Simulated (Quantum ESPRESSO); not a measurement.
**AlAs, zinc blende: band edges under a change of volume**

How fast do the gaps move when the cell is scaled evenly?

Calculated with Quantum ESPRESSO 7.5, PBEsol, PseudoDojo 0.4.1 norm-conserving potentials, cutoff 1170 eV, Fermi–Dirac smearing 0.02 eV, k-mesh 8×8×8, no spin polarisation, no spin-orbit coupling.

Reference cell, relaxed at zero pressure with PBEsol (F-43m): a = 4.0122 Å, b = 4.0122 Å, c = 4.0122 Å, α = 60.00°, β = 60.00°, γ = 60.00°.

```csv
atom,x,y,z
As,0.7500,0.7500,0.7500
Al,0.0000,0.0000,0.0000
```

Levels are read on the k-mesh and along lines from Γ to X = (0.5, 0, 0.5), L = (0.5, 0.5, 0.5), K = (0.375, 0.375, 0.75) and W = (0.5, 0.25, 0.75) in the reciprocal basis of this cell (the letters only name these points), and count from the highest filled level.

```csv
ln(V/V0),gap (eV),direct gap at Γ (eV),lowest empty at X (eV),lowest empty at L (eV)
−0.0619,1.227,2.382,1.227,2.281
−0.0408,1.266,2.215,1.266,2.201
0.0000,1.337,1.896,1.337,2.048
0.0198,1.370,1.745,1.370,1.975
0.0392,1.401,1.598,1.401,1.905
0.0583,1.431,1.456,1.431,1.837
```

**Question.** Fit the lowest empty level at L and give it at ln(V/V0) = −0.0202, a row left out above.

A straight line through the 6 rows: the means are 0.002433 for ln(V/V0) and 2.0412 for the level, Σ(Δx)² = 0.01079 and ΣΔxΔy = −0.03992, so the slope is −0.03992/0.01079 = −3.7001 and the intercept 2.0412 − (−3.7001)(0.002433) = 2.0502.

The slope is the volume deformation potential of this gap, −3.70 eV, as a mean over the range. The line gives 2.125 eV. The run itself gives 2.123 eV, so the estimate misses by 0.002 eV; the fitted rows themselves lie up to 0.003 eV off the law.

The gap lies below the direct one at Γ in every row. Semilocal functionals give gaps that are too small, and the error differs from valley to valley, so the order of close valleys can be wrong too. Spin-orbit coupling, left out here, splits the valence top by 0.1 eV or more with such elements and lowers the gap.

Measured cost of this study's runs, whether or not they are used above (Quantum ESPRESSO's pw.x, PBEsol, AlAs, 2 atoms, k-mesh 8×8×8, cutoff 1170.1 eV), all on 4 MPI ranks of Arm Neoverse V1, shared host:

| run | runs | wall time |
| --- | --- | --- |
| cell relaxation | 1 | 20 s |
| relaxation of atoms and bands at fixed density | 7 | 15 to 17 s each |

[Logs are printed without paths, hosts, clocks, repeated set-up lines and the standing remarks that a program may print on its own settings, such as how far it seeks lower states.]
